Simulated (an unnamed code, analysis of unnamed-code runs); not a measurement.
# GdTaO4 (P2/c): a line between two O sites for an added hole, part 2 of 3

Aim: the energy barrier that a trapped hole meets when it moves from one O atom to another one nearby in GdTaO4 (P2/c). The model is a cell of 48 host atoms.

unnamed code; plane-wave PAW DFT, PBEsol+U; relaxation of all atoms of a supercell at fixed charge in a uniform background; PAW set soft_1.

So far. Step 2 (The cell without the carrier): The largest displacement from an ideal site is 0.015 Å.

### Step 3. The hole on the first site

The nearest neighbour or neighbours of the site start displaced and the site's starting moment is changed by the carrier's spin, since a carrier doesn't trap itself in the undistorted lattice.

File A.relax/input.yaml:

```yaml
crystal:
  lattice:
    - [-5.79537023, 5.49046619, 5.32125646]
    - [4.52894369, -5.49046619, 5.29342299]
    - [5.79537023, 5.49046619, -5.32125646]
  atoms:
    - { symbol: Gd, position: [0.493849, 0.374737, 0.095945], spin: 7.0 }
    - { symbol: Gd, position: [0.491512, 0.875144, 0.615984], spin: 7.0 }
    - { symbol: Gd, position: [0.99153, 0.375164, 0.616004], spin: 7.0 }
    - { symbol: Gd, position: [0.991543, 0.875184, 0.116032], spin: 7.0 }
    - { symbol: Gd, position: [0.008961, 0.125171, 0.883486], spin: -7.0 }
    - { symbol: Gd, position: [0.008996, 0.625181, 0.383478], spin: -7.0 }
    - { symbol: Gd, position: [0.50902, 0.12518, 0.383484], spin: -7.0 }
    - { symbol: Gd, position: [0.508972, 0.625204, 0.883471], spin: -7.0 }
    - { symbol: Ta, position: [0.261394, 0.374532, 0.40951] }
    - { symbol: Ta, position: [0.28006, 0.8752, 0.904534] }
    - { symbol: Ta, position: [0.780053, 0.375206, 0.904552] }
    - { symbol: Ta, position: [0.780111, 0.875172, 0.404571] }
    - { symbol: Ta, position: [0.220472, 0.125179, 0.594966] }
    - { symbol: Ta, position: [0.220424, 0.625183, 0.094902] }
    - { symbol: Ta, position: [0.720435, 0.125185, 0.094916] }
    - { symbol: Ta, position: [0.743633, 0.64733, 0.616866] }
    - { symbol: O, position: [0.22406, 0.367583, 0.582899] }
    - { symbol: O, position: [0.224082, 0.867646, 0.08288] }
    - { symbol: O, position: [0.724083, 0.367632, 0.082897] }
    - { symbol: O, position: [0.72414, 0.867627, 0.582953] }
    - { symbol: O, position: [0.466008, 0.382732, 0.35618], spin: 1.0 }
    - { symbol: O, position: [0.466014, 0.882783, 0.85616] }
    - { symbol: O, position: [0.96597, 0.38275, 0.856123] }
    - { symbol: O, position: [0.966014, 0.882727, 0.356149] }
    - { symbol: O, position: [0.276443, 0.132742, 0.416607] }
    - { symbol: O, position: [0.276444, 0.632789, 0.916598] }
    - { symbol: O, position: [0.776438, 0.132765, 0.916589] }
    - { symbol: O, position: [0.776401, 0.632724, 0.416577] }
    - { symbol: O, position: [0.034523, 0.117579, 0.643339] }
    - { symbol: O, position: [0.034498, 0.61762, 0.143313] }
    - { symbol: O, position: [0.534513, 0.117635, 0.14333] }
    - { symbol: O, position: [0.534511, 0.617625, 0.643337] }
    - { symbol: O, position: [0.259203, 0.429464, 0.084239] }
    - { symbol: O, position: [0.259244, 0.929463, 0.584316] }
    - { symbol: O, position: [0.759254, 0.429454, 0.584233] }
    - { symbol: O, position: [0.759243, 0.929485, 0.08425] }
    - { symbol: O, position: [0.405508, 0.320952, 0.829466] }
    - { symbol: O, position: [0.405442, 0.820898, 0.329415] }
    - { symbol: O, position: [0.905441, 0.320924, 0.329429] }
    - { symbol: O, position: [0.905501, 0.820885, 0.829459] }
    - { symbol: O, position: [0.241261, 0.070912, 0.915229] }
    - { symbol: O, position: [0.241289, 0.570892, 0.415258] }
    - { symbol: O, position: [0.741277, 0.070855, 0.415204] }
    - { symbol: O, position: [0.741269, 0.570914, 0.915196] }
    - { symbol: O, position: [0.095031, 0.179456, 0.170073] }
    - { symbol: O, position: [0.095054, 0.67942, 0.670018] }
    - { symbol: O, position: [0.595034, 0.179454, 0.670052] }
    - { symbol: O, position: [0.595092, 0.679442, 0.170048] }
total_charge: 1
basis:
  ecutwfc: 420
  xc_grid: 2
hamiltonian:
  xc: pbesol
  hubbard:
    sites: [{ species: Gd, l: f, u_eff: 6.0 }, { species: O, l: p, u_eff: 5.0 }]
    projectors: ortho-atomic
  pseudopotentials: { kind: paw, paw: { folder: soft_1 }, xc_functional: pbe }
kpoints:
  mp_grid: { grid: [1, 1, 1] }
magnetization:
  spin_polarized: true
  initial_magnetization: 1
  spin_locking: { lock_magnetization: hard }
scf:
  occupations: { method: fermi_dirac, width: 0.01 }
  max_iter: 120
  lower_state_search: "off"
output:
  forces: true
relax:
  f_tol: 0.015
  max_steps: 70
  escape_saddle: false
checkpoint:
  write: "../A.relax.run"
  compress: false
  write_wavefunctions: true
  write_every: 100000
```

Launch:

```console
dft run input.yaml --threads 8 --pin off --max-ram 17899MiB --backend cpu --events-out ev --progress --plain --runs-dir out
```

Numbers of over 12 decimals in the logs are rounded to 6 here.

What it wrote:

```text
[...]
Crystal: 48 atoms, lattice volume = 601.503 Å³
Basis set: ecut = 420 eV, 11725 PW (Γ), exchange–correlation on 144×120×144 points (8 copies of the dense FFT grid, shifted against one another)
Bands: 268, of which v1, the nominal top of the filled ones, is band 220 counted from 1 (219 counted from 0)
Symmetry: 1 space group operations
[...]
k-points: 1
[...]
Starting moments: Σ|m| = 57 μB on 9 of 48 sites
[...]
SCF iter   1: F=—  HF=-170216.519526 eV  |F-HF|=—  |Δ(HF+E_count)|=         —  Δρ=1.77e-1 (↑1.77e-1 ↓1.77e-1)  dr2=4.47e1  dr2_m=1.65e2  M=1.000 μB ∫|m|=59.099 μB  β_m=0.30  ethr=3.10e-3  ⟨swp⟩=6.0  Hψ=1960  notcnv=0
[...]
SCF iter  13: F=-170247.145817 eV  HF=-170247.145814 eV  |F-HF|=2.40e-6  |Δ(HF+E_count)|=   4.76e-5  Δρ=3.44e-5 (↑1.22e-5 ↓3.44e-5)  dr2=4.88e-6  dr2_m=1.62e-6  M=1.000 μB ∫|m|=57.718 μB  ethr=1.28e-9  ⟨swp⟩=3.5  Hψ=2449  notcnv=0
SCF 1 converged in 13 iterations: F = -170247.145817 eV  dr2 = 4.88e-6
[...]
relax step   1: F+E_penalty+E_count = -170247.14581685 eV  Δ(F+E_penalty+E_count) = +0.000e0 eV  max|allowed force component| = 5.786e0 eV/Å  Δτ_max = 0.0000 Å  (13 SCF iters, dr2 threshold 5.63e-6 eV, accepted)
[...]
relax step   2: F+E_penalty+E_count = -170248.03157524 eV  Δ(F+E_penalty+E_count) = -8.858e-1 eV  max|allowed force component| = 1.168e0 eV/Å  Δτ_max = 0.1944 Å  (11 SCF iters, dr2 threshold 1.00e-4 eV, accepted)
relax step   3: F+E_penalty+E_count = -170248.35503676 eV  Δ(F+E_penalty+E_count) = -3.235e-1 eV  max|allowed force component| = 5.056e-1 eV/Å  Δτ_max = 0.0793 Å  (6 SCF iters, dr2 threshold 8.52e-5 eV, accepted)
relax step   4: F+E_penalty+E_count = -170248.29575820 eV  Δ(F+E_penalty+E_count) = +5.928e-2 eV  max|allowed force component| = 9.439e-1 eV/Å  Δτ_max = 0.1849 Å  (7 SCF iters, dr2 threshold 1.60e-5 eV, rejected (line search))
relax step   5: F+E_penalty+E_count = -170248.42884687 eV  Δ(F+E_penalty+E_count) = -7.381e-2 eV  max|allowed force component| = 1.150e-1 eV/Å  Δτ_max = 0.0745 Å  (10 SCF iters, accepted)
relax step   6: F+E_penalty+E_count = -170248.43265191 eV  Δ(F+E_penalty+E_count) = -3.805e-3 eV  max|allowed force component| = 9.848e-2 eV/Å  Δτ_max = 0.0129 Å  (8 SCF iters, dr2 threshold 8.27e-7 eV, accepted)
relax step   7: F+E_penalty+E_count = -170248.43806635 eV  Δ(F+E_penalty+E_count) = -5.414e-3 eV  max|allowed force component| = 1.414e-1 eV/Å  Δτ_max = 0.0387 Å  (8 SCF iters, dr2 threshold 6.06e-7 eV, accepted)
relax step   8: F+E_penalty+E_count = -170248.43405173 eV  Δ(F+E_penalty+E_count) = +4.015e-3 eV  max|allowed force component| = 2.092e-1 eV/Å  Δτ_max = 0.1658 Å  (9 SCF iters, dr2 threshold 1.47e-5 eV, rejected (line search))
relax step   9: F+E_penalty+E_count = -170248.44499085 eV  Δ(F+E_penalty+E_count) = -6.924e-3 eV  max|allowed force component| = 8.575e-2 eV/Å  Δτ_max = 0.0632 Å  (10 SCF iters, accepted)
relax step  10: F+E_penalty+E_count = -170248.32260652 eV  Δ(F+E_penalty+E_count) = +1.224e-1 eV  max|allowed force component| = 1.473e0 eV/Å  Δτ_max = 0.1000 Å  (10 SCF iters, dr2 threshold 2.70e-6 eV, rejected (line search))
relax step  11: F+E_penalty+E_count = -170248.44622464 eV  Δ(F+E_penalty+E_count) = -1.234e-3 eV  max|allowed force component| = 5.551e-2 eV/Å  Δτ_max = 0.0486 Å  (13 SCF iters, accepted)
relax step  12: F+E_penalty+E_count = -170248.44667759 eV  Δ(F+E_penalty+E_count) = -4.529e-4 eV  max|allowed force component| = 3.484e-2 eV/Å  Δτ_max = 0.0123 Å  (8 SCF iters, dr2 threshold 1.13e-6 eV, accepted)
relax step  13: F+E_penalty+E_count = -170248.44673529 eV  Δ(F+E_penalty+E_count) = -5.770e-5 eV  max|allowed force component| = 2.064e-2 eV/Å  Δτ_max = 0.0051 Å  (6 SCF iters, dr2 threshold 4.78e-7 eV, accepted)
relax step  14: F+E_penalty+E_count = -170248.44541154 eV  Δ(F+E_penalty+E_count) = +1.324e-3 eV  max|allowed force component| = 1.317e-1 eV/Å  Δτ_max = 0.0084 Å  (8 SCF iters, rejected (line search))
SCF iter   1: F=—  HF=-170248.442781 eV  |F-HF|=—  |Δ(HF+E_count)|=         —  Δρ=1.33e-3 (↑1.13e-3 ↓1.33e-3)  dr2=1.07e-3  dr2_m=7.72e-3  M=1.000 μB ∫|m|=57.728 μB  β_m=0.30  ethr=2.39e-6  ⟨swp⟩=6.0  Hψ=1340  notcnv=0  defer=81
[...]
SCF iter   8: F=-170248.446815 eV  HF=-170248.446815 eV  |F-HF|=1.11e-8  |Δ(HF+E_count)|=   1.84e-7  Δρ=2.98e-6 (↑1.07e-6 ↓2.98e-6)  dr2=4.31e-8  dr2_m=1.29e-8  M=1.000 μB ∫|m|=57.726 μB  ethr=2.28e-11  ⟨swp⟩=4.0  Hψ=2348  notcnv=0
SCF 15 converged in 8 iterations: F = -170248.446815 eV  dr2 = 4.31e-8
relax step  15: F+E_penalty+E_count = -170248.44681511 eV  Δ(F+E_penalty+E_count) = -7.983e-5 eV  max|allowed force component| = 2.718e-3 eV/Å  Δτ_max = 0.0041 Å  (8 SCF iters, accepted)
NSCF: frozen V_eff on 1 k-points
[...]
SCF converged after 8 iterations
[...]
Magnetization: 1.0000 μB (220.0000 up, 219.0000 down)
Absolute magnetization: 57.7369 μB (∫|ρ↑−ρ↓|, with the PAW one-centre terms)
[...]
Per-site moments (μB) at R_I (Å): [(6.860505, 0.948030), (6.857228, 0.943526), (6.864733, 0.952021), [... 45 left out ...]
Free energy (F): -170248.446815 eV
[...]
Internal energy: -170248.446815 eV  (E = F + TS)
E sigma→0 (E₀):  -170248.446815 eV
Fermi energy:    10.344882 (↑ 11.715885, ↓ 10.343606) eV
[...]
--- Forces (eV/Å), atoms counted from 1 ---
  atom   1  Gd     0.00038582    -0.00036585    -0.00106568
  atom   2  Gd     0.00032295    -0.00002545     0.00027918
  [... 4 atoms left out ...]
  atom   7  Gd     0.00095272    -0.00086315     0.00060623
  [... 1 atom left out ...]
  atom   9  Ta    -0.00183829     0.00060005     0.00019138
  [... 6 atoms left out ...]
  atom  16  Ta     0.00132501    -0.00011144    -0.00160041
  [... 4 atoms left out ...]
  atom  21  O      0.00024955    -0.00077755    -0.00022313
  [... 3 atoms left out ...]
  atom  25  O      0.00162581     0.00064083    -0.00124263
  [... 2 atoms left out ...]
  atom  28  O     -0.00054567    -0.00151588     0.00243232
  [... 2 atoms left out ...]
  atom  31  O     -0.00049396    -0.00001945     0.00040168
  atom  32  O     -0.00088597    -0.00070325    -0.00137436
  [... 2 atoms left out ...]
  atom  35  O     -0.00072196    -0.00046941     0.00030313
  [... 4 atoms left out ...]
  atom  40  O     -0.00035798    -0.00030642     0.00022738
  [... 8 atoms left out ...]
  max |Σ_I F_I| component: 6.56e-5 eV/Å
--- Band table (eV) ---
[...]
Occupation matrices written to <dir>
--- Relaxed structure (15 steps of the walk, 11 accepted, 0 SCFs on fresh bases) ---
  F+E_penalty+E_count = -170248.44681511 eV   max|allowed force component| = 2.718e-3 eV/Å
  atoms:
    - { symbol: Gd, position: [0.494957, 0.377239, 0.108311] }
    - { symbol: Gd, position: [0.494079, 0.880423, 0.617319] }
    [... 4 atoms left out ...]
    - { symbol: Gd, position: [0.505754, 0.118759, 0.382003] }
    [... 1 atom left out ...]
    - { symbol: Ta, position: [0.264955, 0.374700, 0.407811] }
    [... 6 atoms left out ...]
    - { symbol: Ta, position: [0.741675, 0.641491, 0.609986] }
    [... 4 atoms left out ...]
    - { symbol: O, position: [0.431975, 0.347635, 0.326129] }
    [... 3 atoms left out ...]
    - { symbol: O, position: [0.271778, 0.132718, 0.419160] }
    [... 2 atoms left out ...]
    - { symbol: O, position: [0.769345, 0.628120, 0.413409] }
    [... 2 atoms left out ...]
    - { symbol: O, position: [0.536220, 0.118400, 0.141875] }
    - { symbol: O, position: [0.529425, 0.588629, 0.613823] }
    [... 2 atoms left out ...]
    - { symbol: O, position: [0.750570, 0.425470, 0.574664] }
    [... 4 atoms left out ...]
    - { symbol: O, position: [0.918272, 0.831574, 0.840865] }
    [... 8 atoms left out ...]
```

Run time: 87 s. Hardware: 8 threads of Arm Neoverse V2, shared host; peak memory 1.4 GiB; 11 min of CPU time.

Relaxation path:

```csv
step,energy less that of the first step (eV),largest force component (eV/Å)
1,0.0000,5.7857
2,-0.8858,1.1676
3,-1.2092,0.5056
4,-1.1499,0.9439
5,-1.2830,0.1150
6,-1.2868,0.0985
7,-1.2922,0.1414
8,-1.2882,0.2092
9,-1.2992,0.0857
10,-1.1768,1.4730
11,-1.3004,0.0555
12,-1.3009,0.0348
13,-1.3009,0.0206
14,-1.2996,0.1317
15,-1.3010,0.0027
```

Relaxation steps 4, 8, 10, 14 were tried and not accepted.

The atoms that moved most (Å):

```
atom      dx      dy      dz  length
 O21  -0.136  -0.159  -0.207   0.294
 O32  -0.273  -0.031  -0.024   0.276
 Gd1   0.077   0.060  -0.047   0.108
 O40   0.040   0.074   0.064   0.106
 O46   0.070  -0.042  -0.042   0.092
 O35  -0.023  -0.078  -0.016   0.083
 O17   0.065  -0.003  -0.029   0.071
 O42   0.070   0.001  -0.001   0.070
```

The moves above count from the input, in which the site's nearest neighbours were already displaced; the distances below compare with the cell without the carrier.

Distances from O21 without and with the hole:

```
atom  without (Å)  with (Å)
 Ta9         1.98      2.05
Ta16         2.19      2.64
 O32         2.42      2.35
 Gd1         2.38      2.45
```

The largest changes of the moments are 0.75 μB on O21, 0.09 μB on O32 and 0.05 μB on O45. The largest part sits on the chosen site.

### Step 4. The hole on the second site

The same start is made on the second site, to get the end of the hop.

File B.relax/input.yaml:

```yaml
crystal:
  lattice:
    - [-5.79537023, 5.49046619, 5.32125646]
    - [4.52894369, -5.49046619, 5.29342299]
    - [5.79537023, 5.49046619, -5.32125646]
  atoms:
    - { symbol: Gd, position: [0.491507, 0.375182, 0.116033], spin: 7.0 }
    - { symbol: Gd, position: [0.491512, 0.875144, 0.615984], spin: 7.0 }
[... 4 atom lines left out ...]
    - { symbol: Gd, position: [0.50902, 0.12518, 0.383484], spin: -7.0 }
[... 8 atom lines left out ...]
    - { symbol: Ta, position: [0.716468, 0.646401, 0.596294] }
[... 4 atom lines left out ...]
    - { symbol: O, position: [0.466008, 0.382732, 0.35618] }
[... 6 atom lines left out ...]
    - { symbol: O, position: [0.776401, 0.632724, 0.416577] }
[... 3 atom lines left out ...]
    - { symbol: O, position: [0.534511, 0.617625, 0.643337] }
[... 2 atom lines left out ...]
    - { symbol: O, position: [0.759254, 0.429454, 0.584233], spin: 1.0 }
[... 12 atom lines left out ...]
    - { symbol: O, position: [0.595092, 0.679442, 0.170048] }
total_charge: 1
basis:
  ecutwfc: 420
  xc_grid: 2
hamiltonian:
  xc: pbesol
  hubbard:
    sites: [{ species: Gd, l: f, u_eff: 6.0 }, { species: O, l: p, u_eff: 5.0 }]
    projectors: ortho-atomic
  pseudopotentials: { kind: paw, paw: { folder: soft_1 }, xc_functional: pbe }
kpoints:
  mp_grid: { grid: [1, 1, 1] }
magnetization:
  spin_polarized: true
  initial_magnetization: 1
  spin_locking: { lock_magnetization: hard }
scf:
  occupations: { method: fermi_dirac, width: 0.01 }
  max_iter: 120
  lower_state_search: "off"
output:
  forces: true
relax:
  f_tol: 0.015
  max_steps: 70
  escape_saddle: false
checkpoint:
  write: "../B.relax.run"
  compress: false
  write_wavefunctions: true
  write_every: 100000
```

What it wrote:

```text
[...]
Crystal: 48 atoms, lattice volume = 601.503 Å³
Basis set: ecut = 420 eV, 11725 PW (Γ), exchange–correlation on 144×120×144 points (8 copies of the dense FFT grid, shifted against one another)
Bands: 268, of which v1, the nominal top of the filled ones, is band 220 counted from 1 (219 counted from 0)
Symmetry: 1 space group operations
[...]
k-points: 1
[...]
Starting moments: Σ|m| = 57 μB on 9 of 48 sites
[...]
SCF iter   1: F=—  HF=-170217.292583 eV  |F-HF|=—  |Δ(HF+E_count)|=         —  Δρ=1.77e-1 (↑1.77e-1 ↓1.77e-1)  dr2=4.31e1  dr2_m=1.66e2  M=1.000 μB ∫|m|=59.040 μB  β_m=0.30  ethr=3.10e-3  ⟨swp⟩=6.0  Hψ=1972  notcnv=0
[...]
Occupation matrices written to <dir>
--- Relaxed structure (8 steps of the walk, 8 accepted, 0 SCFs on fresh bases) ---
  F+E_penalty+E_count = -170248.67320790 eV   max|allowed force component| = 8.249e-3 eV/Å
  atoms:
    - { symbol: Gd, position: [0.490776, 0.373069, 0.115348] }
    - { symbol: Gd, position: [0.486144, 0.878795, 0.617063] }
[...]
- { symbol: Gd, position: [0.501341, 0.114134, 0.377327] }
    [... 1 atom left out ...]
    - { symbol: Ta, position: [0.278896, 0.374834, 0.402863] }
[...]
- { symbol: Ta, position: [0.713136, 0.646570, 0.596510] }
[...]
- { symbol: O, position: [0.472633, 0.388928, 0.365564] }
[...]
- { symbol: O, position: [0.275723, 0.131102, 0.415571] }
    [... 2 atoms left out ...]
    - { symbol: O, position: [0.774396, 0.633449, 0.417996] }
    [... 2 atoms left out ...]
    - { symbol: O, position: [0.534991, 0.119235, 0.146349] }
    - { symbol: O, position: [0.532301, 0.630441, 0.646003] }
    [... 2 atoms left out ...]
    - { symbol: O, position: [0.763278, 0.432484, 0.581144] }
    [... 13 atoms left out ...]
[key lines of the parts left out:]
SCF converged after 5 iterations
Magnetization: 1.0000 μB (220.0000 up, 219.0000 down)
Free energy (F): -170248.673208 eV
Fermi energy:    10.367121 (↑ 11.682438, ↓ 10.364366) eV
```

The job ended after 46 s (8 threads; peak memory 1.4 GiB).

Distances from O35 without and with the hole:

| atom | without (Å) | with (Å) |
| --- | --- | --- |
| Ta16 | 1.87 | 2.07 |
| Gd7 | 2.31 | 2.42 |
| Gd3 | 2.38 | 2.46 |
| O21 | 2.68 | 2.63 |

The largest changes of the moments are 0.80 μB on O35, 0.02 μB on O28 and 0.02 μB on O44. The largest part sits on the chosen site.

(Part 2 of 3 ends here.)

[Logs are printed without paths, hosts, clocks, repeated set-up lines and the standing remarks that a program may print on its own settings, such as how far it seeks lower states.]

[Hosts, paths, dates, database ids (printed as entryN), source tags and the programs' standing remarks are cut or masked in the printed files.]
